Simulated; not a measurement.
# Amorphous P2O5: valence band and core levels, part 4 of 8

Wanted: XPS lines and valence band of amorphous P2O5, from a random start taken through short hot and cool dynamics.

DFT, LDA, plane-wave PAW, scalar-relativistic; PAW set soft_1.

So far. Step 4 (Dynamics at 1210 K): Beyond half the shortest lattice vector, 4.0 Å, g(r) counts periodic images.

## (5) Dynamics at 300 K

A short run with the thermostat set to 300 K, starting from rest and too brief to equilibrate, lets it settle further; the cutoff and mesh are cut down, since only a plausible structure is wanted.

input.yaml

```yaml
crystal:
  lattice:
    - [8.0021123921, 0.0, 0.0]
    - [0.0, 8.0021123921, 0.0]
    - [0.0, 0.0, 8.0021123921]
  atoms:
    - { symbol: P, position: [0.6110802277, 0.9355096031, 0.6993015199] }
    - { symbol: P, position: [0.2674168911, 0.1140378047, 0.4356899299] }
    - { symbol: P, position: [0.0544880666, 0.1682758827, 0.1167336544] }
    - { symbol: P, position: [0.9341787111, 0.7969404655, 0.6207510227] }
    - { symbol: P, position: [0.8641714064, 0.4584874124, 0.5069896183] }
    - { symbol: P, position: [0.5280091391, 0.29466131, 0.6015589791] }
    - { symbol: P, position: [0.5348100091, 0.8377274727, 0.3617907644] }
    - { symbol: P, position: [0.8676025399, 0.851896717, 0.2067514889] }
    - { symbol: P, position: [0.9045999614, 0.4714336415, 0.1406541582] }
    - { symbol: P, position: [0.5308399773, 0.4237254362, 1.0894594134] }
    - { symbol: O, position: [0.3041982585, 0.630210992, 0.7919684335] }
    - { symbol: O, position: [0.5575301876, 0.2433967205, 0.1175227935] }
    - { symbol: O, position: [0.7385504371, 0.5064106305, 1.0381907502] }
    - { symbol: O, position: [0.1533340808, 1.032080041, 0.5472975567] }
    - { symbol: O, position: [-0.1874414662, 0.9205251002, 0.6925756207] }
    - { symbol: O, position: [0.8522743378, 0.5485398566, 0.3338450766] }
    - { symbol: O, position: [0.5790470601, 1.1107473333, 0.6003632938] }
    - { symbol: O, position: [0.5393886969, 0.3395015073, 0.7803470612] }
    - { symbol: O, position: [0.4057729392, 0.9975881908, 0.3620127346] }
    - { symbol: O, position: [0.6890699197, 0.9349855575, 1.2813311195] }
    - { symbol: O, position: [0.665021672, 0.3992597789, 0.4991839018] }
    - { symbol: O, position: [-0.4639603418, 0.9171506217, 0.8551422828] }
    - { symbol: O, position: [-0.0621273385, 0.8188316314, 0.4216873253] }
    - { symbol: O, position: [-0.0079495867, -0.0059441168, 0.1687921667] }
    - { symbol: O, position: [0.128413872, 1.1999474204, 0.957372815] }
    - { symbol: O, position: [0.0752035434, 0.7943817941, 0.7326145038] }
    - { symbol: O, position: [0.5385834762, 0.821787623, 0.550274065] }
    - { symbol: O, position: [-0.0981559388, 0.2789551659, 0.1727191057] }
    - { symbol: O, position: [0.3242545884, 0.5684351403, 0.6613221176] }
    - { symbol: O, position: [0.1555430013, 0.1951415784, 0.2743361767] }
    - { symbol: O, position: [0.5153778108, 0.6796016057, 0.2724428763] }
    - { symbol: O, position: [0.8699932609, 0.6109562145, 0.6340448255] }
    - { symbol: O, position: [0.0708148698, 0.522189273, 0.0898487452] }
    - { symbol: O, position: [-0.0230401348, 0.3065348944, 0.528555372] }
    - { symbol: O, position: [0.371742183, 0.2579490055, 0.4671544577] }
kpoints:
  mp_grid: { grid: [1, 1, 1] }
scf:
  occupations: { method: fermi_dirac, width: 0.1 }
  n_extra_bands: 23
hamiltonian:
  xc: lda
  pseudopotentials: { kind: paw, paw: { folder: soft_1 }, xc_functional: pbe }
output:
  forces: true
basis:
  ecutwfc: 320
md:
  timestep: 1.5
  n_steps: 264
  ensemble: nvt_langevin
  temperature: 300
  seed: 1
```

Started as:

```console
dft run input.yaml --threads 8 --pin off --max-ram 23552MiB --backend cpu --events-out ev --progress --plain --runs-dir out
```

Numbers of over 12 decimals in the logs are rounded to 6 here.

What it wrote:

```text
[...]
Crystal: 35 atoms, lattice volume = 512.406 Å³
Basis set: ecut = 320 eV, 6667 PW (Γ)
Bands: 123, of which v1, the nominal top of the filled ones, is band 100 counted from 1 (99 counted from 0)
Symmetry: 1 space group operations
k-points: 1
[...]
SCF iter   1: F=—  HF=-21143.264839 eV  |F-HF|=—  |Δ(HF+E_count)|=         —  Δρ=1.07e-1  dr2=5.29e1  ethr=3.10e-3  ⟨swp⟩=7.0  Hψ=621  notcnv=0  defer=13
[...]
SCF iter  27: F=-21127.213438 eV  HF=-21127.213438 eV  |F-HF|=2.47e-8  |Δ(HF+E_count)|=   4.69e-9  Δρ=2.42e-6  dr2=3.25e-8  ethr=1.75e-11  ⟨swp⟩=6.0  Hψ=452  notcnv=0
smearing: bands 99 to 100 share 2.000 electrons (bands counted from 0; each is filled to between 0.4827 and 0.5173 of a full level; at each k-point the levels lie within 1.4e-2 eV, against a smearing width of 0.1000 eV). These levels lie on atoms 10, 28 (counted from 0 in the run's list of atoms), taken together, on whose pseudo-atomic orbitals the least share of any combination of these levels is 0.883. The entropy term TS of this state is 0.2770 eV
SCF 1 converged in 27 iterations: F = -21127.213438 eV  dr2 = 3.25e-8
[...]
md step     0: t =     0.00 fs  T =     0.0 K  F+E_penalty+E_count = -21127.21343825 eV  E_kin = 0.000000 eV  (27 SCF iters)
[...]
SCF iter   1: F=—  HF=-21127.442635 eV  |F-HF|=—  |Δ(HF+E_count)|=         —  Δρ=8.76e-4  dr2=3.43e-3  ethr=1.07e-6  ⟨swp⟩=5.0  Hψ=645  notcnv=0
eigensolver tolerance schedule calibrated: the retry pair's looser diagonalisation under-reported the residual by θ = 0.37 (0.11/decade); ethr = c·dr2/N_el runs at the constant in force after the calibration composes with the one it found (an armed cap, an earlier calibration), c = 8.5e-2
[...]
SCF iter   2: F=—  HF=-21127.442635 eV  |F-HF|=—  |Δ(HF+E_count)|=   1.07e-8  Δρ=8.28e-4  dr2=4.17e-3  ethr=1.07e-6  ⟨swp⟩=3.0  Hψ=263  notcnv=0
[...]
SCF iter  15: F=-21127.441314 eV  HF=-21127.441314 eV  |F-HF|=2.54e-8  |Δ(HF+E_count)|=   5.92e-9  Δρ=2.29e-6  dr2=2.93e-8  ethr=1.49e-11  ⟨swp⟩=5.0  Hψ=397  notcnv=0
[...]
SCF 2 converged in 15 iterations: F = -21127.441314 eV  dr2 = 2.93e-8
md step     1: t =     1.50 fs  T =    57.8 K  F+E_penalty+E_count = -21127.44131411 eV  E_kin = 0.261683 eV  (15 SCF iters)
[...]
SCF iter  17: F=-21128.023799 eV  HF=-21128.023799 eV  |F-HF|=2.46e-8  |Δ(HF+E_count)|=   1.28e-8  Δρ=2.21e-6  dr2=3.18e-8  ethr=1.75e-11  ⟨swp⟩=4.0  Hψ=465  notcnv=0
[...]
SCF 3 converged in 17 iterations: F = -21128.023799 eV  dr2 = 3.18e-8
md step     2: t =     3.00 fs  T =   185.1 K  F+E_penalty+E_count = -21128.02379942 eV  E_kin = 0.837530 eV  (17 SCF iters)
[... from here on, the SCF cycles and remarks between the steps are left out ...]
md step     3: t =     4.50 fs  T =   334.1 K  F+E_penalty+E_count = -21128.74274061 eV  E_kin = 1.511299 eV  (18 SCF iters)
md step     4: t =     6.00 fs  T =   465.4 K  F+E_penalty+E_count = -21129.39352809 eV  E_kin = 2.105436 eV  (18 SCF iters)
md step     5: t =     7.50 fs  T =   564.5 K  F+E_penalty+E_count = -21129.84838866 eV  E_kin = 2.553703 eV  (15 SCF iters)
md step     6: t =     9.00 fs  T =   595.9 K  F+E_penalty+E_count = -21130.05739523 eV  E_kin = 2.695924 eV  (15 SCF iters)
md step     7: t =    10.50 fs  T =   614.3 K  F+E_penalty+E_count = -21130.07412253 eV  E_kin = 2.779042 eV  (15 SCF iters)
md step     8: t =    12.00 fs  T =   577.5 K  F+E_penalty+E_count = -21130.00117250 eV  E_kin = 2.612665 eV  (13 SCF iters)
md step     9: t =    13.50 fs  T =   573.3 K  F+E_penalty+E_count = -21129.94850492 eV  E_kin = 2.593671 eV  (8 SCF iters)
md step    10: t =    15.00 fs  T =   567.5 K  F+E_penalty+E_count = -21129.95694507 eV  E_kin = 2.567557 eV  (17 SCF iters)
md step    11: t =    16.50 fs  T =   576.9 K  F+E_penalty+E_count = -21130.03454587 eV  E_kin = 2.609943 eV  (9 SCF iters)
md step    12: t =    18.00 fs  T =   589.1 K  F+E_penalty+E_count = -21130.15154398 eV  E_kin = 2.665366 eV  (13 SCF iters)
md step    13: t =    19.50 fs  T =   585.6 K  F+E_penalty+E_count = -21130.24591101 eV  E_kin = 2.649185 eV  (15 SCF iters)
md step    14: t =    21.00 fs  T =   548.8 K  F+E_penalty+E_count = -21130.26584161 eV  E_kin = 2.482880 eV  (11 SCF iters)
md step    15: t =    22.50 fs  T =   521.4 K  F+E_penalty+E_count = -21130.21565660 eV  E_kin = 2.358895 eV  (14 SCF iters)
md step    16: t =    24.00 fs  T =   500.2 K  F+E_penalty+E_count = -21130.15190139 eV  E_kin = 2.262945 eV  (12 SCF iters)
md step    17: t =    25.50 fs  T =   484.3 K  F+E_penalty+E_count = -21130.12116947 eV  E_kin = 2.191107 eV  (14 SCF iters)
md step    18: t =    27.00 fs  T =   469.1 K  F+E_penalty+E_count = -21130.13978948 eV  E_kin = 2.122251 eV  (14 SCF iters)
md step    19: t =    28.50 fs  T =   494.5 K  F+E_penalty+E_count = -21130.22121438 eV  E_kin = 2.237165 eV  (14 SCF iters)
md step    20: t =    30.00 fs  T =   517.6 K  F+E_penalty+E_count = -21130.36466272 eV  E_kin = 2.341464 eV  (18 SCF iters)
md step    21: t =    31.50 fs  T =   557.0 K  F+E_penalty+E_count = -21130.52355551 eV  E_kin = 2.520109 eV  (14 SCF iters)
md step    22: t =    33.00 fs  T =   576.5 K  F+E_penalty+E_count = -21130.62728497 eV  E_kin = 2.608137 eV  (10 SCF iters)
md step    23: t =    34.50 fs  T =   580.1 K  F+E_penalty+E_count = -21130.63618123 eV  E_kin = 2.624425 eV  (14 SCF iters)
md step    24: t =    36.00 fs  T =   572.4 K  F+E_penalty+E_count = -21130.55650657 eV  E_kin = 2.589510 eV  (14 SCF iters)
md step    25: t =    37.50 fs  T =   547.3 K  F+E_penalty+E_count = -21130.45172834 eV  E_kin = 2.476087 eV  (15 SCF iters)
md step    26: t =    39.00 fs  T =   527.6 K  F+E_penalty+E_count = -21130.39793938 eV  E_kin = 2.386929 eV  (13 SCF iters)
md step    27: t =    40.50 fs  T =   525.0 K  F+E_penalty+E_count = -21130.42070669 eV  E_kin = 2.374990 eV  (14 SCF iters)
md step    28: t =    42.00 fs  T =   501.4 K  F+E_penalty+E_count = -21130.50366396 eV  E_kin = 2.268527 eV  (13 SCF iters)
md step    29: t =    43.50 fs  T =   513.0 K  F+E_penalty+E_count = -21130.60474357 eV  E_kin = 2.321058 eV  (14 SCF iters)
md step    30: t =    45.00 fs  T =   516.5 K  F+E_penalty+E_count = -21130.66537869 eV  E_kin = 2.336697 eV  (17 SCF iters)
md step    31: t =    46.50 fs  T =   515.0 K  F+E_penalty+E_count = -21130.66761232 eV  E_kin = 2.329904 eV  (14 SCF iters)
md step    32: t =    48.00 fs  T =   487.3 K  F+E_penalty+E_count = -21130.62529143 eV  E_kin = 2.204605 eV  (14 SCF iters)
md step    33: t =    49.50 fs  T =   466.0 K  F+E_penalty+E_count = -21130.58796786 eV  E_kin = 2.108031 eV  (12 SCF iters)
md step    34: t =    51.00 fs  T =   452.2 K  F+E_penalty+E_count = -21130.59973840 eV  E_kin = 2.045626 eV  (14 SCF iters)
md step    35: t =    52.50 fs  T =   465.4 K  F+E_penalty+E_count = -21130.66125064 eV  E_kin = 2.105575 eV  (14 SCF iters)
SCF iter   1: F=—  HF=-21130.754364 eV  |F-HF|=—  |Δ(HF+E_count)|=         —  Δρ=4.98e-4  dr2=8.20e-4  ethr=2.64e-6  ⟨swp⟩=6.0  Hψ=339  notcnv=0  defer=13
[...]
SCF iter  15: F=-21130.754077 eV  HF=-21130.754077 eV  |F-HF|=9.52e-9  |Δ(HF+E_count)|=   4.81e-9  Δρ=1.74e-6  dr2=1.28e-8  ethr=1.75e-11  ⟨swp⟩=5.0  Hψ=435  notcnv=0
[...]
SCF 37 converged in 15 iterations: F = -21130.754077 eV  dr2 = 1.28e-8
md step    36: t =    54.00 fs  T =   476.2 K  F+E_penalty+E_count = -21130.75407729 eV  E_kin = 2.154318 eV  (15 SCF iters)
SCF iter   1: F=—  HF=-21130.853756 eV  |F-HF|=—  |Δ(HF+E_count)|=         —  Δρ=4.56e-4  dr2=7.08e-4  ethr=4.10e-6  ⟨swp⟩=7.0  Hψ=350  notcnv=0  defer=13
[...]
SCF iter  12: F=-21130.853497 eV  HF=-21130.853497 eV  |F-HF|=1.38e-8  |Δ(HF+E_count)|=   1.32e-8  Δρ=2.41e-6  dr2=2.15e-8  ethr=1.75e-11  ⟨swp⟩=3.0  Hψ=452  notcnv=0
[...]
```

The job ended after 4.2 min (8 threads of Arm Neoverse V1, shared host; peak memory 0.33 GiB; 26 min of CPU time).

The trajectory, sampled:

```
time (fs)  T (K)  potential (meV/atom)
      0.0      0                   0.0
     27.0    469                 -83.6
     52.5    465                 -98.5
     79.5    368                -108.9
    105.0    299                -102.9
    132.0    340                -108.0
    159.0    380                -119.8
    184.5    330                -117.7
    211.5    388                -126.3
    237.0    264                -113.9
    264.0    352                -125.5
    291.0    284                -119.0
    316.5    348                -121.2
    343.5    275                -113.7
    369.0    365                -117.2
    396.0    340                -114.2
```

Mean square displacement at the end: P 0.11 Å², O 0.24 Å².

Positions (Å) and forces (eV/Å) at 396.0 fs:

```xyz
35
Lattice="8.002 0.000 0.000 0.000 8.002 0.000 0.000 0.000 8.002" Properties=species:S:1:pos:R:3:forces:R:3 pbc="T T T"
P     4.803    7.341    5.442    0.617    0.665   -1.408
P     2.291    0.858    3.322   -0.353    0.218   -0.465
P     0.497    1.206    1.099    0.284    2.893    0.285
P     7.466    5.981    5.014   -1.979    1.035    0.641
P     6.573    3.431    3.906    0.280   -0.799    1.249
P     4.238    2.242    5.013   -1.104   -2.510   -0.607
P     4.253    6.927    2.529    1.264    1.719    1.714
P     7.127    6.728    1.940   -0.714   -4.606    0.133
P     7.106    3.622    1.013   -2.845    0.901   -0.416
P     4.052    3.806    8.421   -0.197   -0.356    0.253
O     2.799    5.126    5.973    0.064   -0.422   -0.701
O     3.847    2.727    1.404    0.354    0.519   -0.384
O     5.785    4.029    8.258    1.015   -0.267   -0.124
O     1.711    7.677    3.940    0.062    0.735    0.215
O    -1.781    6.758    5.739   -0.165    0.851    0.131
O     6.534    4.079    2.482    0.667    0.159    1.210
O     4.957    8.816    4.701   -0.070    0.088    1.264
O     4.133    2.595    6.407   -0.172   -0.053    0.443
O     3.540    8.380    2.435    0.664   -1.372   -0.167
O     5.731    7.444   10.068   -3.108    0.730    0.554
O     4.994    3.225    4.118    0.835    0.472   -0.901
O    -4.133    7.261    6.528   -0.180    0.414    0.596
O    -0.644    6.543    3.583    0.411   -0.279    0.061
O     0.026   -0.089    1.714    0.798    0.671    0.291
O     1.185    9.136    7.843   -0.196    0.176   -0.273
O     0.570    6.064    5.904    1.130    0.151    0.287
O     4.425    6.544    4.117    0.047    0.518   -1.734
O    -0.930    2.074    1.217    1.642   -2.087   -0.121
O     2.771    4.781    4.807   -0.158   -0.105    0.794
O     1.377    1.732    2.356    0.140   -0.340   -0.431
O     3.737    5.749    1.881   -0.332   -0.238   -0.670
O     6.792    4.543    5.032    0.013   -0.353   -1.739
O     0.387    4.093    0.582    1.043    0.603   -0.162
O    -0.602    2.265    4.199   -0.467    0.432   -0.662
O     2.861    2.066    4.168    0.710   -0.162    0.844
```

The pair distribution g(r) has structure finer than the step of the table below, so its rows give means over 0.2 Å, whole bins alone (the curve runs from 0.0350 to 5.57 Å). Peaks (Å: height): O–O 1.23: 1.24, 2.42: 3.95, 2.63: 3.72, 3.61: 1.06, 4.73: 1.71, 4.87: 1.65; O–P 1.44: 9.18, 1.58: 12.6, 3.47: 2.45; P–P 2.98: 6.90, 3.19: 1.58, 3.75: 1.04, 4.52: 1.64, 5.01: 2.21, 5.15: 3.24, 5.50: 1.69.

From the last frames. Table of pair distribution g(r) by r; means over each step:

```
r (Å)     O–O     O–P     P–P
  1.0       0       0       0
  1.2   0.434       0       0
  1.4       0    3.96       0
  1.6       0    7.93       0
  1.8       0   0.631       0
  2.0       0       0       0
  2.2  0.0852  0.0258       0
  2.4    2.66   0.185       0
  2.6    3.03  0.0706  0.0163
  2.8    1.02   0.170    2.46
  3.0   0.837   0.845    3.45
  3.2   0.571   0.835    1.02
  3.4   0.729    1.44  0.0444
  3.6   0.832    1.11   0.320
  3.8   0.523    1.53   0.767
  4.0   0.805    1.48   0.661
  4.2    1.11   0.831   0.705
  4.4    1.09   0.869   0.927
  4.6    1.15   0.795    1.43
  4.8    1.41   0.809   0.626
  5.0    1.18   0.984    1.37
  5.2   0.877   0.900    1.80
  5.4   0.724    1.13   0.933
```

Beyond half the shortest lattice vector, 4.0 Å, g(r) counts periodic images.

This step gave:

* free energy: -21131.2112 eV
* energy at zero smearing: -21131.0730 eV
* smearing term TS: 0.2764 eV
* Fermi energy: 3.418 eV

(Part 4 of 8 ends here.)

[Logs are printed without paths, hosts, clocks, repeated set-up lines and the standing remarks that a program may print on its own settings, such as how far it seeks lower states.]

[Hosts, paths, dates, database ids (printed as entryN), source tags and the programs' standing remarks are cut or masked in the printed files.]

[Maps of the electrostatic potential energy from the program leave out the sawtooth potential of an applied field or a dipole correction, so their vacuum need not be flat; work functions include it.]
